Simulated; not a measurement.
# ScI3 (model cell, started as ReO3 type): phonon inputs changed

Aim: a phonon run on ScI3 (model cell, started as ReO3 type) at the usual settings, then tests of other inputs against it.

Method: DFT PBEsol, scalar-relativistic, plane waves, PAW.

The structure was built from a prototype and need not be the compound's stable phase.

## (1) Set-up

The structure is cubic, space group Pm-3m (No. 221). Conventional cell: a = 5.676 Å, b = 5.676 Å, c = 5.676 Å, α = 90.00°, β = 90.00°, γ = 90.00°. Nearest to Sc lie 6 I at 2.84 Å. Nearest to I lie 2 Sc at 2.84 Å. Farther neighbours and most contacts between anions are not listed.

## (2) Linear response at the zone centre

The cell comes from relaxations at this level that are not shown. The zone centre comes first: it holds the modes that light can see, as far as symmetry allows. The response to a homogeneous field gives the Born charges and the dielectric tensor, and its change with displacement the Raman tensors.

The input, input.yaml:

```yaml
crystal:
  lattice:
    - [5.6762507146, 0.0, 0.0]
    - [0.0, 5.6762507146, 0.0]
    - [0.0, 0.0, 5.6762507146]
  atoms:
    - { symbol: Sc, position: [0.0, 0.0, 0.0] }
    - { symbol: I, position: [0.5, 0.0, 0.0] }
    - { symbol: I, position: [0.0, 0.5, 0.0] }
    - { symbol: I, position: [0.0, 0.0, 0.5] }
kpoints:
  mp_grid: { grid: [6, 6, 6] }
hamiltonian:
  xc: pbesol
scf:
  occupations: { method: fixed }
output:
  eigenvalues: true
phonons:
  method: dfpt
  dielectric: true
  rigid_motions: translations
  raman: true
```

Command:

```sh
> dft run input.yaml --threads 4 --pin off --max-ram 7168MiB --backend cpu --events-out ev --progress --plain --runs-dir out
```

Numbers of over 12 decimals in the logs are rounded to 6 here.

Output:

```text
Engine: dft, x86_64-unknown-linux-gnu
Pseudopotentials: kind: paw
Pseudopotential: Sc, paw, valence charge 11, recommended cutoff 420 eV (normal), Sc.paw
Pseudopotential: I, paw, valence charge 17, recommended cutoff 420 eV (normal), I.paw
Functional definition: PBEsol
  exchange = pbesol_x
  correlation = pbesol_c
Crystal: 4 atoms, lattice volume = 182.888 Å³
Basis set: ecut = 420 eV, 3575 PW (Γ), exchange–correlation on 80×80×80 points (8 copies of the dense FFT grid, shifted against one another)
Bands: 38, of which v1, the nominal top of the filled ones, is band 31 counted from 1 (30 counted from 0)
Symmetry: 48 space group operations
k-points: 80 of 216 (irreducible under 2 space group operations, time reversal used)
Non-local potential: Sc, projectors of the file, l = 0: 3, l = 1: 2, l = 2: 3, l = 3: 1
Non-local potential: I, projectors of the file, l = 0: 2, l = 1: 2, l = 2: 2, l = 3: 2
PAW form: soft (Blöchl's): semilocal exchange-correlation on the pseudo side does not see the compensation charge
PAW frozen core: Sc, regenerated for the run's functional, and the local potential with it (the file was generated under x = pbe(κ = 0.804, μ = 0.219515), c = pbe(β = 0.066725))
PAW frozen core: I, regenerated for the run's functional, and the local potential with it (the file was generated under x = pbe(κ = 0.804, μ = 0.219515), c = pbe(β = 0.066725))
PAW one-centre angular grid: Sc, 590 points (default); XC on 64 Gauss nodes
PAW one-centre angular grid: I, 590 points (default); XC on 64 Gauss nodes
Initial density: superposition of atomic densities (neutral atoms: chi_scale 0, normalization atom), corrected by the library's trained network
Initial wavefunctions: pseudopotential atomic-orbital guess
Functional: x = pbesol(κ = 0.804, μ = 0.123457), c = pbesol(β = 0.046)
SCF iter   1: F=—  HF=-24412.445071 eV  |F-HF|=—  |Δ(HF+E_count)|=         —  Δρ=2.31e-3  dr2=1.51e-2  ethr=1.77e-3  ⟨swp⟩=5.0  Hψ=10924  notcnv=0  defer=305
preconditioner: auto → Resta (q_TF=auto, 2.278 Å⁻¹)  ε∞=4.0  [insulator: Δε(μ)=1.044 eV  Ē_g=7.728 eV  n_scr=32 (ndim 8)  ℏωp=13.5 eV  f_vac=0.269  ε∞_Penn≈4.0  vacuum switching on, ρ_ref=4.3e-3 e/Å³]
SCF iter   2: F=—  HF=-24412.441466 eV  |F-HF|=—  |Δ(HF+E_count)|=   3.60e-3  Δρ=1.36e-3  dr2=4.01e-3  ethr=2.44e-5  ⟨swp⟩=2.5  Hψ=4227  notcnv=0  defer=388
SCF iter   3: F=—  HF=-24412.441709 eV  |F-HF|=—  |Δ(HF+E_count)|=   2.43e-4  Δρ=4.80e-4  dr2=5.56e-4  ethr=6.47e-6  ⟨swp⟩=2.7  Hψ=5628  notcnv=0  defer=370
SCF iter   4: F=—  HF=-24412.441691 eV  |F-HF|=—  |Δ(HF+E_count)|=   1.82e-5  Δρ=1.62e-4  dr2=8.57e-5  ethr=8.97e-7  ⟨swp⟩=2.0  Hψ=4404  notcnv=0  defer=388
SCF iter   5: F=—  HF=-24412.441832 eV  |F-HF|=—  |Δ(HF+E_count)|=   1.41e-4  Δρ=1.12e-4  dr2=3.57e-5  ethr=1.38e-7  ⟨swp⟩=2.0  Hψ=5272  notcnv=0  defer=298
SCF iter   6: F=—  HF=-24412.441832 eV  |F-HF|=—  |Δ(HF+E_count)|=   1.77e-7  Δρ=2.52e-5  dr2=2.39e-6  ethr=5.76e-8  ⟨swp⟩=2.0  Hψ=5272  notcnv=0  defer=284
SCF iter   7: F=—  HF=-24412.441836 eV  |F-HF|=—  |Δ(HF+E_count)|=   4.16e-6  Δρ=5.41e-6  dr2=1.93e-7  ethr=3.85e-9  ⟨swp⟩=2.0  Hψ=3843  notcnv=0  defer=278
SCF iter   8: F=—  HF=-24412.441837 eV  |F-HF|=—  |Δ(HF+E_count)|=   2.62e-7  Δρ=2.29e-6  dr2=1.83e-8  ethr=3.11e-10  ⟨swp⟩=2.0  Hψ=3742  notcnv=0  defer=278
SCF iter   9: F=—  HF=-24412.441837 eV  |F-HF|=—  |Δ(HF+E_count)|=   2.28e-9  Δρ=4.47e-7  dr2=4.07e-10  ethr=2.96e-11  ⟨swp⟩=2.1  Hψ=4354  notcnv=0  defer=278
SCF iter  10: F=-24412.441837 eV  HF=-24412.441837 eV  |F-HF|=1.46e-11  |Δ(HF+E_count)|=  8.73e-11  Δρ=3.53e-8  dr2=4.50e-12  ethr=1.00e-12  ⟨swp⟩=17.6  Hψ=20429  notcnv=0
SCF 1 converged in 10 iterations: F = -24412.441837 eV  dr2 = 4.50e-12
  greatest PAW one-centre occupation: 0.999 electrons in one spin orbital (limit 2), on the I atom at site 1 (counted from 0), in its partial waves of l = 2
DFPT response loops at Γ: preconditioner auto → none (the input reference at scf.mixing.eps_inf says where Resta's filter doesn't serve); β = 0.50; Broyden in place of MSR1
── the response to a field inside a basis, on 8×8×8 k-points: an SCF that follows is theirs, and a resumed run solves both again ──
Bands: 32, of which v1, the nominal top of the filled ones, is band 31 counted from 1 (30 counted from 0)
k-points: 20
Initial density: handed on by an earlier stage of this run
Initial wavefunctions: pseudopotential atomic-orbital guess (no wavefunctions were taken with the density)
Eigensolver: Dense (20 Hₖ)
SCF iter   1: F=—  HF=-24412.421620 eV  |F-HF|=—  |Δ(HF+E_count)|=         —  Δρ=4.76e-5  dr2=1.99e-6  ethr=1.00e-1
preconditioner: auto → Resta (q_TF=auto, 2.278 Å⁻¹)  ε∞=5.8  [insulator: Δε(μ)=1.214 eV  Ē_g=6.147 eV  n_scr=32 (ndim 8)  ℏωp=13.5 eV  f_vac=0.267  ε∞_Penn≈5.8]
SCF iter   2: F=—  HF=-24412.421623 eV  |F-HF|=—  |Δ(HF+E_count)|=   2.31e-6  Δρ=2.66e-5  dr2=5.81e-7  ethr=3.22e-9
SCF iter   3: F=—  HF=-24412.421624 eV  |F-HF|=—  |Δ(HF+E_count)|=   1.27e-6  Δρ=7.44e-6  dr2=1.48e-7  ethr=9.37e-10
SCF iter   4: F=—  HF=-24412.421624 eV  |F-HF|=—  |Δ(HF+E_count)|=   5.14e-8  Δρ=2.18e-6  dr2=1.59e-8  ethr=2.39e-10
SCF iter   5: F=—  HF=-24412.421624 eV  |F-HF|=—  |Δ(HF+E_count)|=   1.42e-8  Δρ=7.13e-7  dr2=2.34e-9  ethr=2.56e-11
SCF iter   6: F=—  HF=-24412.421624 eV  |F-HF|=—  |Δ(HF+E_count)|=   2.66e-9  Δρ=1.98e-7  dr2=3.67e-10  ethr=3.78e-12
SCF iter   7: F=-24412.421624 eV  HF=-24412.421624 eV  |F-HF|=4.73e-11  |Δ(HF+E_count)|=  7.28e-11  Δρ=8.12e-8  dr2=3.62e-11  ethr=1.00e-12
SCF 1 converged in 7 iterations: F = -24412.421624 eV  dr2 = 3.62e-11
  greatest PAW one-centre occupation: 0.999 electrons in one spin orbital (limit 2), on the I atom at site 2 (counted from 0), in its partial waves of l = 2
DFPT response loops at Γ: mixed as the last ones told, above
DFPT response loops at Γ: mixed as the last ones told, above
SCF converged after 10 iterations
Free energy (F): -24412.441837 eV
Harris-Foulkes:  -24412.441837 eV  (|F-HF|=1.46e-11)
Internal energy: -24412.441837 eV  (E = F + TS)
E sigma→0 (E₀):  -24412.441837 eV
Fermi energy:    3.370011 eV
--- Per-component energies (eV) ---
  E_band       = -1490.700215
  E_kinetic    = 828.260916
  E_local      = -8663.255311  (includes V_loc(G=0)·N_el)
  E_nonlocal   = -183.069293
  E_hartree    = 4204.737091
  E_xc         = -484.250295
  E_vxc        = -513.059038  (∫ρ·V_xc dr)
  E_paw        = -15142.815797  (= ΣΔE_a)
  E_vpaw       = -1369.051841  (= ΣTr[D̂ρ^β])
  E_aug_tail   = 0.000087  (compensation charges beyond the density's cutoff)
  E_ewald      = -4973.414686
  E_core_change = 1.365451  (= ΣΔE_core)
  E_smearing   = -0.000000  (= −TS)
  E_closure    = 0.000000  (closes the sum)
  Σ components = -24412.441837   (vs F -24412.441837, Δ=0.00e0)
--- Band table (eV; the first three rows and the last of 80) ---
  k-point 0: bands = [... 27 lower, 2.4247, 2.7970, 2.7970, 2.7970, 4.4623, 4.4623, 4.4623, 5.2475, ... 3 higher]
  k-point 1: bands = [... 27 lower, 2.3735, 2.3807, 2.7022, 2.7022, 4.4665, 4.7774, 4.7774, 5.2482, ... 3 higher]
  k-point 2: bands = [... 27 lower, 1.8362, 2.2758, 2.6627, 2.6627, 4.4750, 5.2495, 5.2871, 5.2871, ... 3 higher]
  k-point 79: bands = [... 27 lower, 0.6036, 3.3700, 3.3700, 3.3700, 5.7361, 5.7361, 5.7361, 8.0551, ... 3 higher]
--- Phonons (Γ-DFPT): 3 representative perturbations + reference, on 80 of 216 k-points (Σ response iterations 9) ---
  k mesh reduced under 2 symmetry operations, with k and −k counted as one. Each operation leaves every solved perturbation unchanged. A smaller set is not considered because the run solves the response to a homogeneous field
  ASR residual: 8.800e-5 → 0.000e0 eV/Å²; symmetrization residual: 1.857e-5 eV/Å²
  ASR residual per site (eV/Å²): 8.80e-5 2.81e-5 2.81e-5 2.81e-5
  Γ frequencies (cm⁻¹): 0.00 0.00 0.00 31.49 31.49 31.49 38.71 38.71 38.71 138.35 138.35 138.35
  ε∞ (high-frequency dielectric tensor):
        6.005416     0.000000     0.000000
        0.000000     6.005416    -0.000000
        0.000000    -0.000000     6.005416
  ε⁰ (static dielectric tensor: ions relaxed, cell fixed):
       53.664177    -0.000000     0.000000
       -0.000000    53.664177    -0.000000
        0.000000    -0.000000    53.664177
  ε⁰ − ε∞ (ionic part):
       47.658761    -0.000000     0.000000
       -0.000000    47.658761    -0.000000
        0.000000    -0.000000    47.658761
  softest optical mode at Γ: 31.49 cm⁻¹; the repairs (sum rule, projections) moved no ω² at Γ by more than (1.37 cm⁻¹)²
  Born effective charges Z* (e; rows j = field, columns β = displacement):
    site 0:
         5.74239   -0.00000   -0.00000
        -0.00000    5.74239    0.00000
         0.00000    0.00000    5.74239
    site 1:
        -4.71655   -0.00000   -0.00000
        -0.00000   -0.51292    0.00000
         0.00000    0.00000   -0.51292
    site 2:
        -0.51292    0.00000   -0.00000
         0.00000   -4.71655    0.00000
         0.00000    0.00000   -0.51292
    site 3:
        -0.51292    0.00000    0.00000
        -0.00000   -0.51292    0.00000
         0.00000    0.00000   -4.71655
  Z* charge neutrality: 1.587e-3 e pre-enforcement
  solved inside a basis spanned on kpoints, on 8×8×8 k-points transformed towards the longest dipole: ε∞ is read to err by 1.7e-2, Z* by 2.0e-2 e (field_mesh: kpoints solves on kpoints); Z* is corrected for what the basis lacks
  Raman tensors (in the event stream and the table raman_tensors.tsv): an entry may err by 1.9e-2 Å², one of the second-order susceptibility by 1.2e-18 pm/V (basis, points and sum rule); their sum over the sites missed zero by 1.335e-19 Å² ahead of its enforcement
  optical modes at Γ without the LO–TO term, one row a degenerate level:
      ω (cm⁻¹)  modes    IR ((D/Å)²/amu)  static Raman (Å⁴/amu)  depolarisation
         31.49      3             0.0000                 0.0000               —
         38.71      3            14.5656                 0.0000               —
        138.35      3            48.6211                 0.0000               —
  optical modes at Γ + LO–TO along q̂ = [1.0000, 0.0000, 0.0000]:
      ω (cm⁻¹)  modes    IR ((D/Å)²/amu)  static Raman (Å⁴/amu)  depolarisation
         31.49      3             0.0000                 0.0000               —
         38.71      2             9.7104                 0.0000               —
         67.03      1             0.4298                 0.0000               —
        138.35      2            32.4141                 0.0000               —
        238.85      1            20.6324                 0.0000               —
  optical modes at Γ + LO–TO along q̂ = [0.0000, 1.0000, 0.0000]:
      ω (cm⁻¹)  modes    IR ((D/Å)²/amu)  static Raman (Å⁴/amu)  depolarisation
         31.49      3             0.0000                 0.0000               —
         38.71      2             9.7104                 0.0000               —
         67.03      1             0.4298                 0.0000               —
        138.35      2            32.4141                 0.0000               —
        238.85      1            20.6324                 0.0000               —
  optical modes at Γ + LO–TO along q̂ = [0.0000, 0.0000, 1.0000]:
      ω (cm⁻¹)  modes    IR ((D/Å)²/amu)  static Raman (Å⁴/amu)  depolarisation
         31.49      3             0.0000                 0.0000               —
         38.71      2             9.7104                 0.0000               —
         67.03      1             0.4298                 0.0000               —
        138.35      2            32.4141                 0.0000               —
        238.85      1            20.6324                 0.0000               —
```

It took 2.2 min on 4 threads of Intel Xeon 6975P-C (Granite Rapids), shared host; peak memory 2.4 GiB; 7.9 min of CPU time.

Numbers from this step:

| Property | Result |
| --- | --- |
| gap on the k-mesh | 1.092 eV |
| volume per atom | 45.72 Å³ |
| sum-rule residual before enforcement | 8.80e-5 eV/Å² |
| miss of the charge sum rule | 0.001587 e |
| estimated error of the dielectric tensor | 0.01700 |
| estimated error of the Born charges | 0.01998 e |
| point group | m-3m |
| highest optical mode at the zone centre (no LO-TO term) | 138.3 cm⁻¹ |
| lowest optical zone-centre mode | 31.49 cm⁻¹ |
| mean high-frequency dielectric constant | 6.005 |
| largest Born charge (third of the trace) | 5.742 e |
| mean static dielectric constant | 53.66 |
| top of the zone-centre spectrum with the field | 238.8 cm⁻¹ |

Without the LO-TO term. Patterns of degenerate modes are one choice out of their space. The modes at Γ (shares of kinetic energy by element, %):

```csv
mode,frequency (cm⁻¹),symmetry,Sc %,I %
1,0.0,acoustic,11,89
2,0.0,acoustic,11,89
3,0.0,acoustic,11,89
4,31.5,T2u,0,100
5,31.5,T2u,0,100
6,31.5,T2u,0,100
7,38.7,T1u,48,52
8,38.7,T1u,48,52
9,38.7,T1u,48,52
10,138.3,T1u,41,59
11,138.3,T1u,41,59
12,138.3,T1u,41,59
```

Displacements in mode 5 (31.5 cm⁻¹), the largest set to 1:
```
Sc1  0.00  0.00  0.00
I2   0.00 -1.00  0.07
I3  -0.04  0.00 -0.07
I4   0.04  1.00  0.00
```

Displacements in mode 8 (38.7 cm⁻¹), the largest set to 1:
```
Sc1 -0.01 -0.26  1.00
I2   0.00  0.09 -0.36
I3   0.00 -0.09 -0.36
I4   0.00  0.09  0.36
```

Before it was imposed, the acoustic sum rule was missed by 8.8e-5 eV/Å² and the charge sum rule by 0.0016 e. Small misses are needed for a sound result but don't prove that mesh and cutoff are converged. The lowest optical mode is real, 31.5 cm⁻¹.

## (3) Phonons on a q mesh

Stability and thermal properties need the whole zone. Linear response on a 2×2×2 q mesh gives force constants as far as a supercell of that size would, and the tensors from the zone-centre run are typed in so that the long-range dipole term is interpolated apart.

input.yaml, the sections that differ from step 2:

```yaml
phonons:
  method: dfpt
  qmesh: [2, 2, 2]
  temperatures: { t_max: 1000, t_step: 50 }
  qpath:
    path:
      - [[0.0, 0.0, 0.0], [0.0, 0.5, 0.0], [0.5, 0.5, 0.0], [0.0, 0.0, 0.0], [0.5, 0.5, 0.5], [0.0, 0.5, 0.0]]
      - [[0.5, 0.5, 0.5], [0.5, 0.5, 0.0]]
    npoints: 10
  non_analytic_term:
    high_frequency_dielectric_tensor: [[6.0054, 0.0, 0.0], [0.0, 6.0054, 0.0], [0.0, 0.0, 6.0054]]
    born_effective_charges:
      - { species: Sc, tensor: [[5.7424, 0.0, 0.0], [0.0, 5.7424, 0.0], [0.0, 0.0, 5.7424]] }
      - { species: I, tensor: [[-4.7165, 0.0, 0.0], [0.0, -0.5129, 0.0], [0.0, 0.0, -0.5129]] }
      - { species: I, tensor: [[-0.5129, 0.0, 0.0], [0.0, -4.7165, 0.0], [0.0, 0.0, -0.5129]] }
      - { species: I, tensor: [[-0.5129, 0.0, 0.0], [0.0, -0.5129, 0.0], [0.0, 0.0, -4.7165]] }
    source: "zone-centre run at this cell"
# crystal, kpoints, hamiltonian, scf, output: as in step 2
```

Output:

```text
[...]
Crystal: 4 atoms, lattice volume = 182.888 Å³
Basis set: ecut = 420 eV, 3575 PW (Γ), exchange–correlation on 80×80×80 points (8 copies of the dense FFT grid, shifted against one another)
Bands: 38, of which v1, the nominal top of the filled ones, is band 31 counted from 1 (30 counted from 0)
Symmetry: 48 space group operations
k-points: 20 of 216
[...]
SCF iter   1: F=—  HF=-24412.445090 eV  |F-HF|=—  |Δ(HF+E_count)|=         —  Δρ=2.31e-3  dr2=1.51e-2  ethr=1.77e-3  ⟨swp⟩=5.0  Hψ=2727  notcnv=0  defer=78
[...]
SCF iter  10: F=-24412.441837 eV  HF=-24412.441837 eV  |F-HF|=7.28e-12  |Δ(HF+E_count)|=  5.09e-11  Δρ=3.51e-8  dr2=4.60e-12  ethr=1.00e-12  ⟨swp⟩=15.2  Hψ=5255  notcnv=0
SCF 1 converged in 10 iterations: F = -24412.441837 eV  dr2 = 4.60e-12
[...]
NSCF: frozen V_eff on 20 k-points
[...]
DFPT response loops at q = (0, 0, 0) (fractional): preconditioner auto → none (the input reference at scf.mixing.eps_inf says where Resta's filter doesn't serve); β = 0.50; Broyden in place of MSR1
[...]
SCF converged after 10 iterations
Free energy (F): -24412.441837 eV
[...]
Internal energy: -24412.441837 eV  (E = F + TS)
E sigma→0 (E₀):  -24412.441837 eV
Fermi energy:    3.370011 eV
[...]
--- Band table (eV; the first three rows and the last of 20) ---
  k-point 0: bands = [... 27 lower, 2.4247, 2.7970, 2.7970, 2.7970, 4.4623, 4.4623, 4.4623, 5.2475, ... 3 higher]
  k-point 1: bands = [... 27 lower, 2.3735, 2.3807, 2.7022, 2.7022, 4.4665, 4.7774, 4.7774, 5.2482, ... 3 higher]
  k-point 2: bands = [... 27 lower, 1.8362, 2.2758, 2.6627, 2.6627, 4.4750, 5.2495, 5.2871, 5.2871, ... 3 higher]
  k-point 19: bands = [... 27 lower, 0.6036, 3.3700, 3.3700, 3.3700, 5.7361, 5.7361, 5.7361, 8.0551, ... 3 higher]
--- Phonons (Γ-DFPT): 3 representative perturbations + reference (Σ response iterations 9) ---
  ASR residual: 9.745e-5 → 0.000e0 eV/Å²; symmetrization residual: 1.864e-5 eV/Å²
  ASR residual per site (eV/Å²): 9.74e-5 3.97e-5 3.97e-5 3.97e-5
[...]
--- Phonons (arbitrary-q DFPT): 4 irreducible q on the 2×2×2 mesh ---
  q = [0.0000, 0.0000, 0.0000] (star 1, of the zone-centre solve; hermiticity 7.69e-6, symmetrization 3.06e-11): -0.00 -0.00 0.00 31.49 31.49 31.49 38.71 38.71 38.71 138.35 138.35 138.35
  q = [0.0000, 0.0000, -0.5000] (star 3, 7 solved perturbations in 400 linear systems a pass and spin channel, the states on 64 of 216 k-point pairs; hermiticity 4.61e-6, symmetrization 7.61e-12): 23.28 23.28 34.30 41.31 41.31 42.41 47.00 47.00 138.68 138.68 141.35 208.01
[...]
sum rule: each row above includes the acoustic sum rule's correction from the zone centre's row sums; it moved no ω² by more than (0.77 cm⁻¹)²
  mesh force constants: q→R imaginary residual 3.51e-46; ASR residual 9.745e-5 → 0.000e0 eV/Å²; symmetrization residual 9.770e-15 eV/Å²
  interpolated dispersion: 63 rows × 12 modes
  density of states and harmonic sums: on the 12×12×12 q-mesh, interpolated from the force constants of a 2×2×2 supercell (with the dipole–dipole term of supplied tensors)
  largest difference from the sums on the solved wave vectors: F 3.32e-2 eV, S 4.93e-5 and C_V 1.59e-5 eV/K
  zero-point energy: 0.063168 eV/cell   skipped modes (ω ≤ 0): 84, of them read as no rigid motion or as one in doubt: 81 (9.375e-1 modes/cell left out, lowest -29.69 cm⁻¹)   left out of the sums: 7.83e-2 of the cell's modes: C_V's classical limit lies that fraction below 3 k_B per atom; for a crystal, a wire or a layer, F and S can be off by more, and a phonons.interpolated_qmesh denser along its periods is the remedy for the sampling
```

Wall time 93 s (4 threads); peak memory 1.5 GiB.

Numbers from this step:

```
sum-rule residual before enforcement                    : 9.74e-5 eV/Å²
lowest frequency on the path                            : -29.69 cm⁻¹
highest frequency on the path or at a solved wavevector : 238.8 cm⁻¹
lowest mode on the q mesh (acoustic modes at Γ apart)   : -29.69 cm⁻¹
```

Frequencies (cm⁻¹) solved at each irreducible wavevector; negative means imaginary. Frequencies by wavevector, by row:

```csv
q in reciprocal lattice units,star,mode 1,mode 2,mode 3,mode 4,mode 10,mode 11,mode 12
0 0 0,1,0,0,0,31.5,138.3,138.3,138.3
0 0 -0.5,3,23.3,23.3,34.3,41.3,138.7,141.3,208
0 -0.5 -0.5,3,-29.7,38.7,38.7,41.2,150.5,214.3,214.3
-0.5 -0.5 -0.5,1,-29.7,-29.7,-29.7,61.8,222,222,222
```

Symmetry leaves 4 wavevectors to solve. The lowest mode among them, the acoustic zeros apart, lies at q = (0, -0.5, -0.5) and is imaginary, 29.7i cm⁻¹, so the energy falls along it.

(Continued in part 2 of 2.)

[Logs are printed without paths, hosts, clocks, repeated set-up lines and the standing remarks that a program may print on its own settings, such as how far it seeks lower states.]

[Hosts, paths, dates, database ids (printed as entryN), source tags and the programs' standing remarks are cut or masked in the printed files.]
